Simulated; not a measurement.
# C on Cu(100): change of the work function, part 3 of 4

How does C on the hollow site change the work function of Cu(100) as the layer fills?

Plane-wave DFT, PBE, built-in PAW.

So far, work function, upper face (eV): step 2 (the clean slab) 4.57; step 3 (37 atoms, coverage 0.111 ML, cell 3x3) 4.80.

### Step 4. The covered slab, k-mesh 6×6×1, coverage 0.25 ML

System of this step: Cu16C (C/Cu(100)). The cell holds 17 atoms: 16 Cu and 1 C. Its edges and angles: a = 5.105 Å, b = 5.105 Å, c = 24.572 Å, α = 90.0°, β = 90.0°, γ = 90.0°. Vacuum lies along c.

Another coverage, to see how the dipoles act on each other as their distance changes.

input.yaml

```yaml
crystal:
  lattice:
    - [5.1053109602, 0.0, 0.0]
    - [0.0, 5.1053109602, 0.0]
    - [0.0, 0.0, 24.5720287442]
  atoms:
    - { symbol: Cu, position: [0.25, 0.25, 0.3662701234] }
    - { symbol: Cu, position: [0.0, 0.0, 0.4397276315] }
    - { symbol: Cu, position: [0.25, 0.25, 0.5144601642] }
    - { symbol: Cu, position: [0.0, 0.0, 0.586763496] }
    - { symbol: Cu, position: [0.25, 0.75, 0.3662701234] }
    - { symbol: Cu, position: [0.0, 0.5, 0.4397276315] }
    - { symbol: Cu, position: [0.25, 0.75, 0.5144601642] }
    - { symbol: Cu, position: [0.0, 0.5, 0.586763496] }
    - { symbol: Cu, position: [0.75, 0.25, 0.3662701234] }
    - { symbol: Cu, position: [0.5, 0.0, 0.4397276315] }
    - { symbol: Cu, position: [0.75, 0.25, 0.5144601642] }
    - { symbol: Cu, position: [0.5, 0.0, 0.586763496] }
    - { symbol: Cu, position: [0.75, 0.75, 0.3662701234] }
    - { symbol: Cu, position: [0.5, 0.5, 0.4397276315] }
    - { symbol: Cu, position: [0.75, 0.75, 0.5144601642] }
    - { symbol: Cu, position: [0.5, 0.5, 0.586763496] }
    - { symbol: C, position: [0.25, 0.25, 0.6337298766] }
kpoints:
  mp_grid: { grid: [6, 6, 1] }
hamiltonian:
  xc: pbe
scf:
  occupations: { method: fermi_dirac, width: 0.1 }
  convergence: { dr2_threshold: 1.0e-08 }
efield:
  axis: 3
  dipole_correction: true
  ramp_position: 0.97
  ramp_width: 0.06
relax:
  f_tol: 0.02
  max_steps: 60
  constraints: [{ sites: [0, 1, 4, 5, 8, 9, 12, 13] }]
output:
  dos: { projected: true, e_range: [-8, 4] }
  write_potential: true
  write_density: true
  volumetric_format: npy
  elf: true
```

Run with:

```
dft run input.yaml --threads 4 --pin off --max-ram 16384MiB --backend cpu --events-out ev --progress --plain --runs-dir out
```

Numbers of over 12 decimals in the logs are rounded to 6 here.

Log:

```text
[...]
Crystal: 17 atoms, lattice volume = 640.450 Å³
Basis set: ecut = 420 eV, 12459 PW (Γ), exchange–correlation on 72×72×360 points (8 copies of the dense FFT grid, shifted against one another)
Bands: 185, of which v1, the nominal top of the filled ones, is band 154 counted from 1 (153 counted from 0)
Symmetry: 8 space group operations
[...]
k-points: 10 of 36
[...]
SCF iter   1: F=—  HF=-106246.138580 eV  |F-HF|=—  |Δ(HF+E_count)|=         —  Δρ=3.22e-3  dr2=1.63e-1  ethr=1.77e-3  p=-0.170 e·Å  D=-4.82e-2 V/Å  ΔV_dip=1.18 eV  dr2_dipole=6.52e-3  V_vac-E_F(+/−)=5.66/4.48 eV  ⟨swp⟩=9.4  Hψ=8609  notcnv=0  defer=101
[...]
SCF iter  12: F=-106246.152713 eV  HF=-106246.152713 eV  |F-HF|=1.02e-7  |Δ(HF+E_count)|=   8.06e-8  Δρ=1.15e-6  dr2=8.09e-9  ethr=3.25e-12  p=-0.174 e·Å  D=-4.92e-2 V/Å  ΔV_dip=1.21 eV  dr2_dipole=7.35e-10  V_vac-E_F(+/−)=5.72/4.51 eV  ⟨swp⟩=23.7  Hψ=15692  notcnv=0
SCF 1 converged in 12 iterations: F = -106246.152713 eV  dr2 = 8.09e-9
[...]
relax step   1: F+E_penalty+E_count = -106246.15271311 eV  Δ(F+E_penalty+E_count) = +0.000e0 eV  max|allowed force component| = 3.181e0 eV/Å  Δτ_max = 0.0000 Å  (12 SCF iters, accepted)
[...]
SCF iter  12: F=-106246.716653 eV  HF=-106246.716653 eV  |F-HF|=2.23e-7  |Δ(HF+E_count)|=   1.25e-7  Δρ=1.44e-6  dr2=8.47e-9  ethr=3.25e-12  p=-0.147 e·Å  D=-4.16e-2 V/Å  ΔV_dip=1.02 eV  dr2_dipole=3.53e-10  V_vac-E_F(+/−)=5.56/4.54 eV  ⟨swp⟩=13.2  Hψ=14394  notcnv=0
SCF 2 converged in 12 iterations: F = -106246.716653 eV  dr2 = 8.47e-9
relax step   2: F+E_penalty+E_count = -106246.71665323 eV  Δ(F+E_penalty+E_count) = -5.639e-1 eV  max|allowed force component| = 2.369e0 eV/Å  Δτ_max = 0.1912 Å  (12 SCF iters, accepted)
SCF iter   1: F=—  HF=-106247.236597 eV  |F-HF|=—  |Δ(HF+E_count)|=         —  Δρ=7.85e-3  dr2=3.43e-1  ethr=1.33e-3  p=-0.147 e·Å  D=-4.16e-2 V/Å  ΔV_dip=1.02 eV  dr2_dipole=6.13e-3  V_vac-E_F(+/−)=5.56/4.54 eV  ⟨swp⟩=4.4  Hψ=3886  notcnv=0  defer=170
[...]
SCF iter  13: F=-106247.151008 eV  HF=-106247.151008 eV  |F-HF|=7.90e-8  |Δ(HF+E_count)|=   6.66e-8  Δρ=7.61e-7  dr2=5.42e-9  ethr=3.25e-12  p=-0.113 e·Å  D=-3.19e-2 V/Å  ΔV_dip=0.78 eV  dr2_dipole=1.22e-9  V_vac-E_F(+/−)=5.34/4.56 eV  ⟨swp⟩=14.9  Hψ=12830  notcnv=0
SCF 3 converged in 13 iterations: F = -106247.151008 eV  dr2 = 5.42e-9
relax step   3: F+E_penalty+E_count = -106247.15100818 eV  Δ(F+E_penalty+E_count) = -4.344e-1 eV  max|allowed force component| = 1.046e0 eV/Å  Δτ_max = 0.1943 Å  (13 SCF iters, accepted)
[...]
relax step   4: F+E_penalty+E_count = -106247.30708513 eV  Δ(F+E_penalty+E_count) = -1.561e-1 eV  max|allowed force component| = 4.340e-1 eV/Å  Δτ_max = 0.1718 Å  (12 SCF iters, accepted)
[...]
relax step   5: F+E_penalty+E_count = -106247.37714725 eV  Δ(F+E_penalty+E_count) = -7.006e-2 eV  max|allowed force component| = 2.311e-1 eV/Å  Δτ_max = 0.1584 Å  (12 SCF iters, accepted)
[...]
relax step   6: F+E_penalty+E_count = -106247.38726041 eV  Δ(F+E_penalty+E_count) = -1.011e-2 eV  max|allowed force component| = 8.734e-2 eV/Å  Δτ_max = 0.0520 Å  (11 SCF iters, accepted)
[...]
relax step   7: F+E_penalty+E_count = -106247.38743704 eV  Δ(F+E_penalty+E_count) = -1.766e-4 eV  max|allowed force component| = 9.360e-2 eV/Å  Δτ_max = 0.0261 Å  (10 SCF iters, accepted)
SCF iter   1: F=—  HF=-106247.388959 eV  |F-HF|=—  |Δ(HF+E_count)|=         —  Δρ=6.72e-4  dr2=1.57e-3  ethr=5.00e-6  p=-0.067 e·Å  D=-1.89e-2 V/Å  ΔV_dip=0.46 eV  dr2_dipole=2.57e-5  V_vac-E_F(+/−)=5.03/4.57 eV  ⟨swp⟩=2.8  Hψ=3422  notcnv=0  defer=181
[...]
SCF iter  10: F=-106247.388559 eV  HF=-106247.388559 eV  |F-HF|=7.94e-8  |Δ(HF+E_count)|=   9.22e-8  Δρ=9.62e-7  dr2=3.61e-9  ethr=3.25e-12  p=-0.068 e·Å  D=-1.92e-2 V/Å  ΔV_dip=0.47 eV  dr2_dipole=1.67e-11  V_vac-E_F(+/−)=5.04/4.56 eV  ⟨swp⟩=12.0  Hψ=13019  notcnv=0
SCF 8 converged in 10 iterations: F = -106247.388559 eV  dr2 = 3.61e-9
relax step   8: F+E_penalty+E_count = -106247.38855870 eV  Δ(F+E_penalty+E_count) = -1.122e-3 eV  max|allowed force component| = 2.709e-3 eV/Å  Δτ_max = 0.0105 Å  (10 SCF iters, accepted)
[...]
SCF converged after 10 iterations
Free energy (F): -106247.388559 eV
[...]
Internal energy: -106247.199150 eV  (E = F + TS)
E sigma→0 (E₀):  -106247.293854 eV
Entropy (-TS):   -0.189409 eV (-11.142 meV/atom)
Fermi energy:    1.758671 eV
Dipole field:    D = -0.019179 V/Å  (p = -0.067883 e·Å, saw-weighted, corrected)
Work function:   Φ+ = 5.0352 eV   Φ− = 4.5639 eV
[...]
--- Forces (eV/Å), atoms counted from 1 ---
  atom   1  Cu     0.00000000     0.00000000     0.10223550
  atom   2  Cu    -0.01160069    -0.01160069    -0.10031112
  atom   3  Cu     0.00000000     0.00000000    -0.00270938
  atom   4  Cu     0.00202988     0.00202988    -0.00006517
  atom   5  Cu     0.00000000     0.00000000     0.11132660
  atom   6  Cu    -0.01160069     0.01160069    -0.10031112
  atom   7  Cu    -0.00000000     0.00000000     0.00042421
  atom   8  Cu     0.00202988    -0.00202988    -0.00006517
  atom   9  Cu     0.00000000     0.00000000     0.11132660
  atom  10  Cu     0.01160069    -0.01160069    -0.10031112
  atom  11  Cu     0.00000000     0.00000000     0.00042421
  atom  12  Cu    -0.00202988     0.00202988    -0.00006517
  atom  13  Cu     0.00000000     0.00000000     0.07796980
  atom  14  Cu     0.01160069     0.01160069    -0.10031112
  atom  15  Cu    -0.00000000     0.00000000    -0.00099794
  atom  16  Cu    -0.00202988    -0.00202988    -0.00006517
  atom  17  C      0.00000000     0.00000000     0.00152529
  max |Σ_I F_I| component: 1.97e-5 eV/Å
--- Band table (eV; the first three rows and the last of 10) ---
  k-point 0: bands = [... 150 lower, 0.9043, 1.4293, 1.5256, 1.6443, 1.7562, 1.7562, 1.9418, 1.9418, ... 27 higher]
  k-point 1: bands = [... 150 lower, 0.8975, 1.0742, 1.4608, 1.6739, 1.9574, 2.1459, 2.2562, 2.4533, ... 27 higher]
  k-point 2: bands = [... 150 lower, 0.8902, 1.2965, 1.3835, 2.0789, 2.2196, 2.2262, 2.7920, 2.9152, ... 27 higher]
  k-point 9: bands = [... 150 lower, 0.3421, 0.5072, 1.1488, 1.6215, 1.6215, 1.8834, 2.3697, 3.8290, ... 27 higher]
--- Relaxed structure (8 steps of the walk, 8 accepted, 0 SCFs on fresh bases) ---
  F+E_penalty+E_count = -106247.38855870 eV   max|allowed force component| = 2.709e-3 eV/Å
  atoms:
    - { symbol: Cu, position: [0.25, 0.25, 0.366270] }
    - { symbol: Cu, position: [0.0, 0.0, 0.439728] }
    - { symbol: Cu, position: [0.25, 0.25, 0.515329] }
    - { symbol: Cu, position: [-0.00953882, -0.00953882, 0.591156] }
    - { symbol: Cu, position: [0.25, 0.75, 0.366270] }
    - { symbol: Cu, position: [0.0, 0.5, 0.439728] }
    - { symbol: Cu, position: [0.25, 0.75, 0.513855] }
    - { symbol: Cu, position: [-0.00953882, 0.509539, 0.591156] }
    - { symbol: Cu, position: [0.75, 0.25, 0.366270] }
    - { symbol: Cu, position: [0.5, 0.0, 0.439728] }
    - { symbol: Cu, position: [0.75, 0.25, 0.513855] }
    - { symbol: Cu, position: [0.509539, -0.00953882, 0.591156] }
    - { symbol: Cu, position: [0.75, 0.75, 0.366270] }
    - { symbol: Cu, position: [0.5, 0.5, 0.439728] }
    - { symbol: Cu, position: [0.75, 0.75, 0.515831] }
    - { symbol: Cu, position: [0.509539, 0.509539, 0.591156] }
    - { symbol: C, position: [0.25, 0.25, 0.601851] }
```

The job ended after 4.9 min (4 threads of Arm Neoverse V2, shared host; peak memory 3 GiB; 19 min of CPU time).

Relaxation path:

```csv
step,energy less that of the first step (eV),largest force component (eV/Å)
1,0.0000,3.1807
2,-0.5639,2.3691
3,-0.9983,1.0457
4,-1.1544,0.4340
5,-1.2244,0.2311
6,-1.2345,0.0873
7,-1.2347,0.0936
8,-1.2358,0.0027
```

The run keeps the 8 symmetry operations that it works with, so distortions that break them were not tested.

The atoms that moved most (Å):

```csv
atom,dx,dy,dz,length
C17,0.000,0.000,-0.783,0.783
Cu16,0.049,0.049,0.108,0.128
Cu12,0.049,-0.049,0.108,0.128
Cu8,-0.049,0.049,0.108,0.128
Cu4,-0.049,-0.049,0.108,0.128
Cu15,0.000,0.000,0.034,0.034
Cu3,0.000,0.000,0.021,0.021
Cu11,0.000,0.000,-0.015,0.015
```

The relaxed structure:

```cif
data_structure
_symmetry_space_group_name_H-M 'P 1'
_symmetry_Int_Tables_number 1
_cell_length_a 5.1053
_cell_length_b 5.1053
_cell_length_c 24.5720
_cell_angle_alpha 90.000
_cell_angle_beta 90.000
_cell_angle_gamma 90.000
_cell_volume 640.45
loop_
_atom_site_label
_atom_site_type_symbol
_atom_site_fract_x
_atom_site_fract_y
_atom_site_fract_z
_atom_site_occupancy
Cu1 Cu 0.25000 0.25000 0.36627 1
Cu2 Cu 0.00000 0.00000 0.43973 1
Cu3 Cu 0.25000 0.25000 0.51533 1
Cu4 Cu 0.99046 0.99046 0.59116 1
Cu5 Cu 0.25000 0.75000 0.36627 1
Cu6 Cu 0.00000 0.50000 0.43973 1
Cu7 Cu 0.25000 0.75000 0.51386 1
Cu8 Cu 0.99046 0.50954 0.59116 1
Cu9 Cu 0.75000 0.25000 0.36627 1
Cu10 Cu 0.50000 0.00000 0.43973 1
Cu11 Cu 0.75000 0.25000 0.51386 1
Cu12 Cu 0.50954 0.99046 0.59116 1
Cu13 Cu 0.75000 0.75000 0.36627 1
Cu14 Cu 0.50000 0.50000 0.43973 1
Cu15 Cu 0.75000 0.75000 0.51583 1
Cu16 Cu 0.50954 0.50954 0.59116 1
C17 C 0.25000 0.25000 0.60185 1
```

This step gave:

```
energy at zero smearing        : -106247.2939 eV
work function, upper face      : 5.035 eV
work function, lower face      : 4.564 eV
dipole along the normal        : -0.06788 e·Å
step between the vacuum levels : 0.4713 eV
```

The density of states has structure finer than the step of the table below, so its rows give means over 0.25 eV, whole bins alone (the curve runs from -8 to 1.98 eV). Peaks (eV: height): -2.920: 73.7, -2.650: 102, -2.470: 78.5, -2.410: 77.3, -2.200: 92.4, -1.950: 89.0, -1.770: 93.1.

Density of states against energy, zero at the Fermi level; means over each step:

```csv
energy (eV),density of states (states/eV a cell)
-7.75,1.55
-7.50,1.60
-7.25,0.852
-7.00,1.61
-6.75,4.02
-6.50,3.03
-6.25,2.63
-6.00,5.51
-5.75,7.89
-5.50,7.92
-5.25,4.56
-5.00,7.36
-4.75,13.0
-4.50,16.2
-4.25,26.5
-4.00,38.2
-3.75,34.0
-3.50,37.0
-3.25,45.8
-3.00,55.4
-2.75,61.6
-2.50,58.5
-2.25,62.4
-2.00,64.4
-1.75,70.9
-1.50,44.1
-1.25,11.5
-1.00,9.51
-0.75,6.33
-0.50,6.60
-0.25,6.11
0.00,5.75
0.25,5.48
0.50,5.31
0.75,5.75
1.00,6.72
1.25,3.73
1.50,3.62
1.75,5.79
```

Projected DOS per atom over height of the atomic layer and energy from the Fermi level. Layers: Cu4 Cu4 Cu4 Cu4C from below.

Ten even steps from '0' (0.02 states/eV) to '9' (5.62 states/eV), each cell a mean:
```
0000
0000
0000
0000
0000
0000
1000
6320
9683
8556
5556
3554
2433
1442
0111
0000
0001
0001
0000
0000
0000
0000
```
Columns: height of the atomic layer (Å) from 9 to 14.6; rows upwards: energy from the Fermi level (eV) from -7.96 to 1.95.

Valence density in the ca plane at fractional y = 0.250, with atoms of Cu and C within 0.2 Å of it. It is the smooth field of the valence electrons, not physical close to the nuclei.

Values in e/Å³, 8 rows by 16 columns, each cell a mean:
```
 0  0  1  0  0  1  1  0  0  0  0  0  0  0  0  0
 0  1 22  1  0  6 17  0  0  0  0  0  0  0  0  0
 0  0 12  1  0  4  9  0  0  0  0  0  0  0  0  0
 0  0  0  0  0  0  0  0  0  0  0  0  0  0  0  0
 0  0  1  0  0  0  1  0  1  0  0  0  0  0  0  0
 0  1 22  1  0  5 18  1  1  0  0  0  0  0  0  0
 0  0 12  1  0  3 10  1  1  0  0  0  0  0  0  0
 0  0  0  0  0  0  0  0  0  0  0  0  0  0  0  0
```
Columns run along c (16.0 Å, from fractional 0.27 to 0.92 of the cell), rows up along a (5.1 Å). Atoms in or near the plane, at fractional coordinates: Cu at (0.37, 0.25), Cu at (0.52, 0.25), Cu at (0.37, 0.75), Cu at (0.51, 0.75), C at (0.60, 0.25).

Electrostatic potential energy in the ca plane at fractional y = 0.250, with atoms of Cu and C within 0.2 Å of it. With pseudopotentials it is smooth inside the atoms' cores, unlike the true potential.

Values in eV, 8 rows by 16 columns, each cell a mean:
```
  6   2 -12   1   2  -4  -9   3   3   6   7   7   7   7   7   7
  6  -7 -48  -8   4 -26 -40   2   5   6   7   7   7   7   7   7
  6  -4 -41  -5   4 -20 -33   2   5   6   7   7   7   7   7   7
  6   4  -3   2   2   0  -2   3   3   6   7   7   7   7   7   7
  6   2 -12   1   2  -3 -10   1  -3   6   7   7   7   7   7   7
  6  -7 -48  -8   4 -24 -42 -12 -38   5   7   7   7   7   7   7
  6  -4 -41  -5   4 -19 -35  -7 -28   5   7   7   7   7   7   7
  6   4  -3   2   2   1  -2   2   1   6   7   7   7   7   7   7
```
Columns run along c (16.0 Å, from fractional 0.27 to 0.92 of the cell; values clipped at the 3rd and 97th percentile), rows up along a (5.1 Å). Atoms in or near the plane, at fractional coordinates: Cu at (0.37, 0.25), Cu at (0.52, 0.25), Cu at (0.37, 0.75), Cu at (0.51, 0.75), C at (0.60, 0.25).

ELF in the ca plane at fractional y = 0.250, with atoms of Cu and C within 0.2 Å of it. It is the smooth field of the valence electrons, not physical close to the nuclei.

Ten even steps from '0' (0.00) to '9' (0.78), each cell a mean:
```
01122222233223322222222322100000000000000000
01112233223233223222222221100000000000000000
01112387322232238732222221000000000000000000
01112498322232249832222221000000000000000000
01112254222232225422222221100000000000000000
01122222223233222222222222100000000000000000
01122222333223332222223333110000000000000000
01122222233223322222356775310000000000000000
01111233223233223322589997420000000000000000
01112387322232237732674699621000000000000000
01112498322232239932672499631000000000000000
01112254222233224422688998520000000000000000
01122222223233222222468986410000000000000000
01122222333223332222334554210000000000000000
```
Columns run along c (16.0 Å, from fractional 0.27 to 0.92 of the cell), rows up along a (5.1 Å). Atoms in or near the plane, at fractional coordinates: Cu at (0.37, 0.25), Cu at (0.52, 0.25), Cu at (0.37, 0.75), Cu at (0.51, 0.75), C at (0.60, 0.25).

The relaxation took 8 steps and lowered the energy by 1.2 eV; the largest force on the free atoms ends at 0.0027 eV/Å.

By hand: a sheet of dipoles makes a step −p/(ε₀A) in the electron's potential. With e/ε₀ = 180.95 V·Å, p = -0.06788 e·Å and A = 26.06 Å², that is −180.95 × (-0.06788) / 26.06 = +0.471 eV, and the two vacuum levels of the run differ by +0.471 eV.

The covered face has 5.04 eV, +0.46 eV against the clean one; the bare back face has moved by -0.02 eV, a measure of how thin the slab is.

### Step 5. Adsorbate added, k-mesh 6×6×1, coverage 0.5 ML

System of this step: Cu8C (C/Cu(100)). The cell holds 18 atoms: 16 Cu and 2 C. Cell: a = 5.105 Å, b = 5.105 Å, c = 24.572 Å, α = 90.0°, β = 90.0°, γ = 90.0°. Vacuum lies along c.

Another coverage, to see how the dipoles act on each other as their distance changes.

Edit input.yaml of step 4 so:

```diff
@@ -23,2 +23,3 @@
     - { symbol: C, position: [0.25, 0.25, 0.6337298766] }
+    - { symbol: C, position: [0.75, 0.75, 0.6337298766] }
 kpoints:
```

Log:

```text
[...]
Crystal: 18 atoms, lattice volume = 640.450 Å³
Basis set: ecut = 420 eV, 12459 PW (Γ), exchange–correlation on 72×72×360 points (8 copies of the dense FFT grid, shifted against one another)
Bands: 188, of which v1, the nominal top of the filled ones, is band 156 counted from 1 (155 counted from 0)
Symmetry: 16 space group operations
[...]
- { symbol: Cu, position: [0.25, 0.75, 0.514588] }
    - { symbol: Cu, position: [0, 0.5, 0.593980] }
[...]
- { symbol: Cu, position: [0.75, 0.75, 0.366270] }
    - { symbol: Cu, position: [0.5, 0.5, 0.439728] }
    - { symbol: Cu, position: [0.75, 0.75, 0.514765] }
    - { symbol: Cu, position: [0.5, 0.5, 0.593980] }
    - { symbol: C, position: [0.25, 0.25, 0.600911] }
    - { symbol: C, position: [0.75, 0.75, 0.600911] }
[key lines of the parts left out:]
SCF converged after 12 iterations
Free energy (F): -106496.370057 eV
Fermi energy:    1.891935 eV
Dipole field:    D = -0.024771 V/Å  (p = -0.087674 e·Å, saw-weighted, corrected)
Work function:   Φ+ = 5.1154 eV   Φ− = 4.5068 eV
```

Run time: 5.9 min. Hardware: 4 threads; peak memory 3.1 GiB; 23 min of CPU time.

(Continued in part 4 of 4.)

[Logs are printed without paths, hosts, clocks, repeated set-up lines and the standing remarks that a program may print on its own settings, such as how far it seeks lower states.]

[Hosts, paths, dates, database ids (printed as entryN), source tags and the programs' standing remarks are cut or masked in the printed files.]

[Maps of the electrostatic potential energy from the program leave out the sawtooth potential of an applied field or a dipole correction, so their vacuum need not be flat; planar profiles and work functions include it.]

[The density of states shown here was stored with 400 of the rows of the run's finer table, so its peaks can read low, often by over a quarter, or be missed, and its means over a window can be off by a tenth or more.]
